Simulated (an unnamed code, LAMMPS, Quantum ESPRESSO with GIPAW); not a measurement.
# NMR parameters of a model of borosilicate glass, Si4B6Ca2O19, part 2 of 3

LAMMPS, the unnamed code and Quantum ESPRESSO with GIPAW; PBE.

So far: Making the glass; Relaxation by DFT.

### Step 2. Relaxation by DFT (continued)

Level of this step: DFT, PBE, plane waves, PAW, scalar-relativistic, relaxation; PAW set soft_1 (unnamed code).

Relaxation path (22 of 30):

```
step  energy less that of the first step (eV)  largest force component (eV/Å)  pressure (GPa)  volume (Å³)
   1                                   0.0000                          2.6595           -4.91       423.01
   2                                  -1.2019                          1.1024           -1.37       414.11
   4                                  -1.7466                          0.7367            0.25       412.33
   5                                  -1.8383                          0.6421           -0.39       413.50
   7                                  -2.0605                          0.4058           -0.43       410.03
   8                                  -2.0059                          1.0513           -0.10       410.66
   9                                  -2.1091                          0.2541            0.45       408.17
  11                                  -2.2117                          0.2702           -0.35       408.99
  12                                  -2.3198                          0.4476           -0.79       409.23
  13                                  -2.4612                          0.5664           -0.55       408.82
  15                                  -2.5511                          0.2292           -0.13       408.30
  16                                  -2.6075                          0.1808           -0.06       408.80
  18                                  -2.6623                          0.3153            0.10       407.92
  19                                  -2.6775                          0.3543            0.17       409.58
  20                                  -2.6742                          0.3263            0.02       408.35
  22                                  -2.6948                          0.1719            0.11       409.39
  23                                  -2.6925                          0.0967            0.08       409.82
  24                                  -2.6981                          0.0745            0.01       410.17
  26                                  -2.6986                          0.0514            0.00       410.26
  27                                  -2.6991                          0.0171            0.00       410.20
  29                                  -2.7188                          0.0296            0.02       411.01
 30*                                  -2.7211                          0.0296            0.03       411.01
```

Relaxation steps marked * repeat the geometry before them on a plane-wave basis chosen anew for their cell, so energy and pressure can jump there. Other such steps can lie between the rows shown. Relaxation steps 8, 14, 20, 23 were tried and not accepted.

```
     cell as run  before  after  change
           a (Å)   7.507  7.639  +1.8 %
           b (Å)   7.507  7.134  -5.0 %
           c (Å)   7.507  7.577  +0.9 %
           α (°)   90.00  89.83  -0.2 %
           β (°)   90.00  84.52  -6.1 %
           γ (°)   90.00  90.46  +0.5 %
volume (Å³/atom)   13.65  13.26  -2.8 %
```

The atoms that moved most (Å, as changes of fractional coordinates times the final cell):

```
atom      dx      dy      dz  length
 O31   0.025   0.849  -0.962   1.283
 O29  -0.501  -0.140  -0.780   0.938
Ca12   0.092   0.237   0.847   0.884
 O30   0.463   0.635   0.328   0.852
 O15   0.103  -0.641   0.438   0.784
  B9   0.044   0.310  -0.691   0.759
 O14   0.178   0.643   0.203   0.698
  B6  -0.263   0.300  -0.558   0.686
```

The relaxed structure:

```xyz
31
Lattice="7.6301 -0.0302 0.3634 -0.0302 7.1343 0.0115 0.3634 0.0115 7.5679" Properties=species:S:1:pos:R:3 pbc="T T T"
Si    4.3143    5.3385    4.4929
Si    4.6809    4.7785    1.5953
Si    0.6654    0.1342    5.7870
Si    5.4579    0.2172    0.4529
B     3.4301    0.3746    6.2770
B     0.3861    3.9615    2.4314
B     0.9600    1.6306    3.2104
B     5.2543    2.2031    2.5936
B     7.2432    5.3398    4.6937
B     4.0001    2.5207    4.8078
Ca    2.1847    2.5442    0.3486
Ca    1.8885    6.1055    1.3792
O     3.4597    4.3895    0.6582
O     1.6114    1.1602    2.1321
O     4.6991    1.8776    3.8081
O     4.0027    5.6152    2.8923
O     4.2505    0.3115    7.5284
O     0.2955    2.8593    3.2752
O     3.6273    6.5183    5.3160
O     5.7634    5.8185    0.9289
O     0.3996    5.6975    5.4138
O     5.5909    1.1806    1.7560
O     3.5020    1.7894    5.8472
O     5.4903    3.4990    2.2029
O     6.9671    0.6751    6.9410
O     5.8975    5.2597    4.8487
O     3.6971    3.8634    4.8450
O     1.9683    0.2547    6.8082
O     0.7948    4.0344    1.1686
O     0.9008    0.9338    4.4192
O     0.2024    5.2077    3.0888
```

### Step 3. Field gradients

Nuclei with spin above ½ feel the field gradient, which sets the width and offset of their lines. It is a ground-state property, so one SCF run gives it.

This step: DFT, PBE, plane waves, PAW, scalar-relativistic, field gradients; PAW set soft_1, on the relaxed atoms.

input.yaml

```yaml
crystal:
  lattice:
    - [7.63014014, -0.03020223, 0.363399]
    - [-0.03020223, 7.13433749, 0.01146939]
    - [0.363399, 0.01146939, 7.56787094]
  atoms:
    - { symbol: Si, position: [0.54141975, 0.74966814, 0.56654685] }
    - { symbol: Si, position: [0.60753481, 0.67207305, 0.18061384] }
[... 23 atom lines left out ...]
    - { symbol: O, position: [0.74709012, 0.73942946, 0.6037055] }
    - { symbol: O, position: [0.45727569, 0.54246208, 0.61742237] }
    - { symbol: O, position: [0.21575053, 0.03518288, 0.88919931] }
    - { symbol: O, position: [0.09931387, 0.56566786, 0.14879053] }
    - { symbol: O, position: [0.09098572, 0.13034801, 0.57938034] }
    - { symbol: O, position: [0.0100463, 0.72933202, 0.40656329] }
  symmetry: { detect: false }
kpoints:
  mp_grid: { grid: [2, 2, 2] }
scf:
  occupations: { method: fixed }
hamiltonian:
  xc: pbe
  pseudopotentials: { kind: paw, frozen_core: stored, paw: { folder: soft_1 } }
output:
  forces: true
  stress: true
  efg: { quadrupole_moments_barn: { B: 0.04059, Ca: -0.0408, O: -0.02558 } }
  write_density: true
  write_potential: true
  elf: true
  volumetric_format: npy
```

On the command line:

```console
$ dft run input.yaml --threads 4 --pin off --max-ram 14336MiB --backend cpu --events-out ev --progress --plain --runs-dir out
```

Numbers of over 12 decimals in the logs are rounded to 6 here.

The program printed:

```text
[... set-up, SCF cycles and energies left out ...]
--- PAW observables at the nuclei: V_zz in 10²¹ V/m², potentials from the cell's mean, atoms counted from 1 ---
  atom   1  Si V_zz =    -1.692610   η = 0.4917   by run symmetry: not_imposed
            electrostatic potential = -1353.321140 V   contact ρ = none
  atom   2  Si V_zz =    -3.052092   η = 0.8626   by run symmetry: not_imposed
            electrostatic potential = -1354.120136 V   contact ρ = none
  atom   3  Si V_zz =    +0.743034   η = 0.7913   by run symmetry: not_imposed
            electrostatic potential = -1353.387381 V   contact ρ = none
  atom   4  Si V_zz =    +0.813053   η = 0.1845   by run symmetry: not_imposed
            electrostatic potential = -1353.235066 V   contact ρ = none
  atom   5  B  V_zz =    -0.445765   η = 0.7403   by run symmetry: not_imposed   C_q = -0.4375 MHz
            electrostatic potential = -317.828536 V   contact ρ = none
  atom   6  B  V_zz =    +2.352574   η = 0.5713   by run symmetry: not_imposed   C_q = +2.3090 MHz
            electrostatic potential = -319.793778 V   contact ρ = none
  atom   7  B  V_zz =    +2.343946   η = 0.5163   by run symmetry: not_imposed   C_q = +2.3005 MHz
            electrostatic potential = -319.554285 V   contact ρ = none
  atom   8  B  V_zz =    +2.531924   η = 0.1054   by run symmetry: not_imposed   C_q = +2.4850 MHz
            electrostatic potential = -318.522626 V   contact ρ = none
  atom   9  B  V_zz =    +2.848849   η = 0.0957   by run symmetry: not_imposed   C_q = +2.7960 MHz
            electrostatic potential = -318.743696 V   contact ρ = none
  atom  10  B  V_zz =    +2.340655   η = 0.1819   by run symmetry: not_imposed   C_q = +2.2973 MHz
            electrostatic potential = -318.786275 V   contact ρ = none
  atom  11  Ca V_zz =    +6.501682   η = 0.3199   by run symmetry: not_imposed   C_q = -6.4142 MHz
            electrostatic potential = -2211.372266 V   contact ρ = none
  atom  12  Ca V_zz =    -5.577804   η = 0.3608   by run symmetry: not_imposed   C_q = +5.5027 MHz
            electrostatic potential = -2210.848864 V   contact ρ = none
  atom  13  O  V_zz =    +4.283680   η = 0.6437   by run symmetry: not_imposed   C_q = -2.6495 MHz
            electrostatic potential = -619.465166 V   contact ρ = none
  atom  14  O  V_zz =    -6.448898   η = 0.6268   by run symmetry: not_imposed   C_q = +3.9888 MHz
            electrostatic potential = -619.323166 V   contact ρ = none
  atom  15  O  V_zz =   +10.477444   η = 0.7250   by run symmetry: not_imposed   C_q = -6.4805 MHz
            electrostatic potential = -617.791859 V   contact ρ = none
  atom  16  O  V_zz =    +7.963723   η = 0.7621   by run symmetry: not_imposed   C_q = -4.9257 MHz
            electrostatic potential = -617.932929 V   contact ρ = none
  atom  17  O  V_zz =   +10.345199   η = 0.4697   by run symmetry: not_imposed   C_q = -6.3987 MHz
            electrostatic potential = -617.897984 V   contact ρ = none
  atom  18  O  V_zz =    +9.625022   η = 0.6206   by run symmetry: not_imposed   C_q = -5.9533 MHz
            electrostatic potential = -618.397816 V   contact ρ = none
  atom  19  O  V_zz =   +12.386168   η = 0.0780   by run symmetry: not_imposed   C_q = -7.6611 MHz
            electrostatic potential = -618.299125 V   contact ρ = none
  atom  20  O  V_zz =    +8.656338   η = 0.5253   by run symmetry: not_imposed   C_q = -5.3541 MHz
            electrostatic potential = -618.173570 V   contact ρ = none
  atom  21  O  V_zz =   -10.048131   η = 0.8186   by run symmetry: not_imposed   C_q = +6.2150 MHz
            electrostatic potential = -618.156702 V   contact ρ = none
  atom  22  O  V_zz =   +11.239923   η = 0.6637   by run symmetry: not_imposed   C_q = -6.9521 MHz
            electrostatic potential = -617.872033 V   contact ρ = none
  atom  23  O  V_zz =   +10.015932   η = 0.0673   by run symmetry: not_imposed   C_q = -6.1951 MHz
            electrostatic potential = -618.017260 V   contact ρ = none
  atom  24  O  V_zz =   +10.224439   η = 0.7540   by run symmetry: not_imposed   C_q = -6.3240 MHz
            electrostatic potential = -617.867117 V   contact ρ = none
  atom  25  O  V_zz =   +10.185956   η = 0.1377   by run symmetry: not_imposed   C_q = -6.3002 MHz
            electrostatic potential = -617.833969 V   contact ρ = none
  atom  26  O  V_zz =   +10.863739   η = 0.5406   by run symmetry: not_imposed   C_q = -6.7195 MHz
            electrostatic potential = -617.854691 V   contact ρ = none
  atom  27  O  V_zz =   +10.609498   η = 0.4315   by run symmetry: not_imposed   C_q = -6.5622 MHz
            electrostatic potential = -617.941175 V   contact ρ = none
  atom  28  O  V_zz =    +8.671176   η = 0.5627   by run symmetry: not_imposed   C_q = -5.3633 MHz
            electrostatic potential = -617.822343 V   contact ρ = none
  atom  29  O  V_zz =    -5.448427   η = 0.7070   by run symmetry: not_imposed   C_q = +3.3700 MHz
            electrostatic potential = -619.547617 V   contact ρ = none
  atom  30  O  V_zz =   +11.708069   η = 0.4801   by run symmetry: not_imposed   C_q = -7.2417 MHz
            electrostatic potential = -618.192057 V   contact ρ = none
  atom  31  O  V_zz =    +9.115241   η = 0.7411   by run symmetry: not_imposed   C_q = -5.6380 MHz
            electrostatic potential = -617.951715 V   contact ρ = none
--- Band table (eV; the first three rows and the last of 8) ---
[...]
```

It took 14 s on 4 threads of Arm Neoverse V1, shared host; peak memory 1.3 GiB; 52 s of CPU time.

The largest coupling is 7.7 MHz, on O19 (bridging B-O-Si).

### Step 4. Ground state in pw.x

gipaw.x reads the ground state of pw.x, so the SCF is repeated there with files that carry the core reconstruction and a tight threshold.

A patched development version of Quantum ESPRESSO. The PAW files were made with ld1.x from the pslibrary 1.0.0 recipes, with GIPAW reconstruction switched on.

scf.in

```
&control
  calculation = 'scf'
  prefix = 'x'
  outdir = './tmp/'
  pseudo_dir = './'
/
&system
  ibrav = 0
  nat = 31
  ntyp = 4
  ecutwfc = 50
  ecutrho = 330
  nbnd = 84
  nosym = .true.
/
&electrons
  conv_thr = 1.0d-09
  mixing_beta = 0.7
  electron_maxstep = 100
/
ATOMIC_SPECIES
  Si 28.085 Si.pbe-n-kjpaw_psl.1.0.0-gipaw.UPF
  B 10.810 B.pbe-n-kjpaw_psl.1.0.0-gipaw.UPF
  Ca 40.078 Ca.pbe-spn-kjpaw_psl.1.0.0-gipaw.UPF
  O 15.999 O.pbe-n-kjpaw_psl.1.0.0-gipaw.UPF
CELL_PARAMETERS angstrom
  7.63014014 -0.03020223 0.36339900
  -0.03020223 7.13433749 0.01146939
  0.36339900 0.01146939 7.56787094
ATOMIC_POSITIONS crystal
  Si 0.54141975 0.74966814 0.56654685
  Si 0.60753481 0.67207305 0.18061384
  Si 0.05097393 0.01779474 0.76220802
  Si 0.71422917 0.03342829 0.02550014
  B 0.41119575 0.05294454 0.80960315
  B 0.03762483 0.55492393 0.31863547
  B 0.10677119 0.22833492 0.41874211
  B 0.67510459 0.31116769 0.30982253
  B 0.92489841 0.75146005 0.57466491
  B 0.49656310 0.35443996 0.61091440
  Ca 0.28623107 0.35777428 0.03178043
  Ca 0.24282992 0.85655088 0.16929217
  O 0.45280000 0.61708070 0.06430060
  O 0.19887780 0.16303005 0.27193494
  O 0.59432388 0.26492761 0.47424747
  O 0.51074139 0.78865511 0.35645605
  O 0.51103345 0.04426377 0.97017962
  O 0.01977465 0.40017569 0.43122070
  O 0.44664013 0.91445383 0.67961664
  O 0.75451953 0.81861878 0.08526583
  O 0.02156883 0.79755105 0.71311889
  O 0.72402690 0.16822997 0.19701637
  O 0.42415068 0.25140580 0.75188541
  O 0.70930125 0.49303862 0.25627317
  O 0.87180675 0.09690625 0.87515198
  O 0.74709012 0.73942946 0.60370550
  O 0.45727569 0.54246208 0.61742237
  O 0.21575053 0.03518288 0.88919931
  O 0.09931387 0.56566786 0.14879053
  O 0.09098572 0.13034801 0.57938034
  O 0.01004630 0.72933202 0.40656329
K_POINTS automatic
  2 2 2 1 1 1
```

On the command line:

```console
$ mpirun -np 4 pw.x -nk 2 -in scf.in > scf.out
```

The program printed:

```text
bravais-lattice index     =            0
     lattice parameter (alat)  =      14.4353  a.u.
     unit-cell volume          =    2773.6618 (a.u.)^3
     number of atoms/cell      =           31
     number of atomic types    =            4
     number of electrons       =       168.00
     number of Kohn-Sham states=           84
     kinetic-energy cutoff     =      50.0000  Ry
     charge density cutoff     =     330.0000  Ry
     scf convergence threshold =      1.0E-09
     mixing beta               =       0.7000
     number of iterations used =            8  plain     mixing
     Exchange-correlation= SLA-PW-PBX-PBC
                           (   1   4   3   4   0   0   0)
[...]
Si                4.00    28.08500     Si( 1.00)
     B                 3.00    10.81000     B ( 1.00)
     Ca               10.00    40.07800     Ca( 1.00)
     O                 6.00    15.99900     O ( 1.00)

     No symmetry found
[...]
number of k points=     4
[...]
Dense  grid:   280743 G-vectors     FFT dimensions: (  90,  80,  90)

     Smooth grid:   132537 G-vectors     FFT dimensions: (  72,  64,  72)

     Check: negative core charge=   -0.000004

     Initial potential from superposition of free atoms

     starting charge     167.9863, renormalised to     168.0000
     Starting wfcs are  132 randomized atomic wfcs

     Self-consistent Calculation

     iteration #  1     ecut=    50.00 Ry     beta= 0.70
     Davidson diagonalization with overlap
     ethr =  1.00E-02,  avg # of iterations =  2.0

     negative rho (up, down):  6.317E-05 0.000E+00

     total energy              =   -1312.16886020 Ry
     estimated scf accuracy    <       8.30757690 Ry

     iteration #  2     ecut=    50.00 Ry     beta= 0.70
     Davidson diagonalization with overlap
     ethr =  4.94E-03,  avg # of iterations =  8.5

     negative rho (up, down):  1.654E-04 0.000E+00

     total energy              =   -1316.48253267 Ry
     estimated scf accuracy    <       4.30738566 Ry

     iteration #  3     ecut=    50.00 Ry     beta= 0.70
     Davidson diagonalization with overlap
     ethr =  2.56E-03,  avg # of iterations =  5.0

     negative rho (up, down):  1.423E-04 0.000E+00

     total energy              =   -1316.89640026 Ry
     estimated scf accuracy    <       0.82818519 Ry

     iteration #  4     ecut=    50.00 Ry     beta= 0.70
     Davidson diagonalization with overlap
     ethr =  4.93E-04,  avg # of iterations =  6.0

     negative rho (up, down):  1.366E-04 0.000E+00

     total energy              =   -1317.45148299 Ry
     estimated scf accuracy    <       0.14260021 Ry

     iteration #  5     ecut=    50.00 Ry     beta= 0.70
     Davidson diagonalization with overlap
     ethr =  8.49E-05,  avg # of iterations =  6.5

     negative rho (up, down):  1.199E-04 0.000E+00

     total energy              =   -1317.49733827 Ry
     estimated scf accuracy    <       0.12131486 Ry

     iteration #  6     ecut=    50.00 Ry     beta= 0.70
     Davidson diagonalization with overlap
     ethr =  7.22E-05,  avg # of iterations =  5.0

     negative rho (up, down):  1.969E-04 0.000E+00

     total energy              =   -1317.50363292 Ry
     estimated scf accuracy    <       0.04065013 Ry

[...]
total energy              =   -1317.52873801 Ry
[...]
iteration # 28     ecut=    50.00 Ry     beta= 0.70
     Davidson diagonalization with overlap
     ethr =  4.40E-12,  avg # of iterations =  6.5

     negative rho (up, down):  3.580E-04 0.000E+00

     total energy              =   -1317.52873801 Ry
     estimated scf accuracy    <          3.8E-09 Ry

     iteration # 29     ecut=    50.00 Ry     beta= 0.70
     Davidson diagonalization with overlap
     ethr =  2.28E-12,  avg # of iterations =  1.2

     negative rho (up, down):  3.580E-04 0.000E+00

     total energy              =   -1317.52873801 Ry
     estimated scf accuracy    <          2.1E-09 Ry

     iteration # 30     ecut=    50.00 Ry     beta= 0.70
     Davidson diagonalization with overlap
     ethr =  1.25E-12,  avg # of iterations =  4.0

     negative rho (up, down):  3.580E-04 0.000E+00

     End of self-consistent calculation
     [one-electron energies left out]

!    total energy              =   -1317.52873801 Ry
     total all-electron energy =     -8202.981153 Ry
     estimated scf accuracy    <          3.4E-11 Ry

     The total energy is the sum of the following terms:
     one-electron contribution =    -503.20323729 Ry
     hartree contribution      =     335.84831026 Ry
     xc contribution           =    -211.05293794 Ry
     ewald contribution        =    -463.68645174 Ry
     one-center paw contrib.   =    -475.43442130 Ry

     convergence has been achieved in  30 iterations
[...]
JOB DONE.
```

(Part 2 of 3 ends here.)

[Banner, clock, file and message-heading lines were taken out of the pw.x and gipaw.x logs.]

[Logs are printed without paths, hosts, clocks, repeated set-up lines and the standing remarks that a program may print on its own settings, such as how far it seeks lower states.]

[Hosts, paths, dates, database ids (printed as entryN), source tags and the programs' standing remarks are cut or masked in the printed files.]

[Where a shifted k mesh is named, it is that of the shielding runs; field gradients and relaxations by the unnamed code can have run on the unshifted mesh.]

[This study's Quantum ESPRESSO runs used a patched development version (8.0dev).]
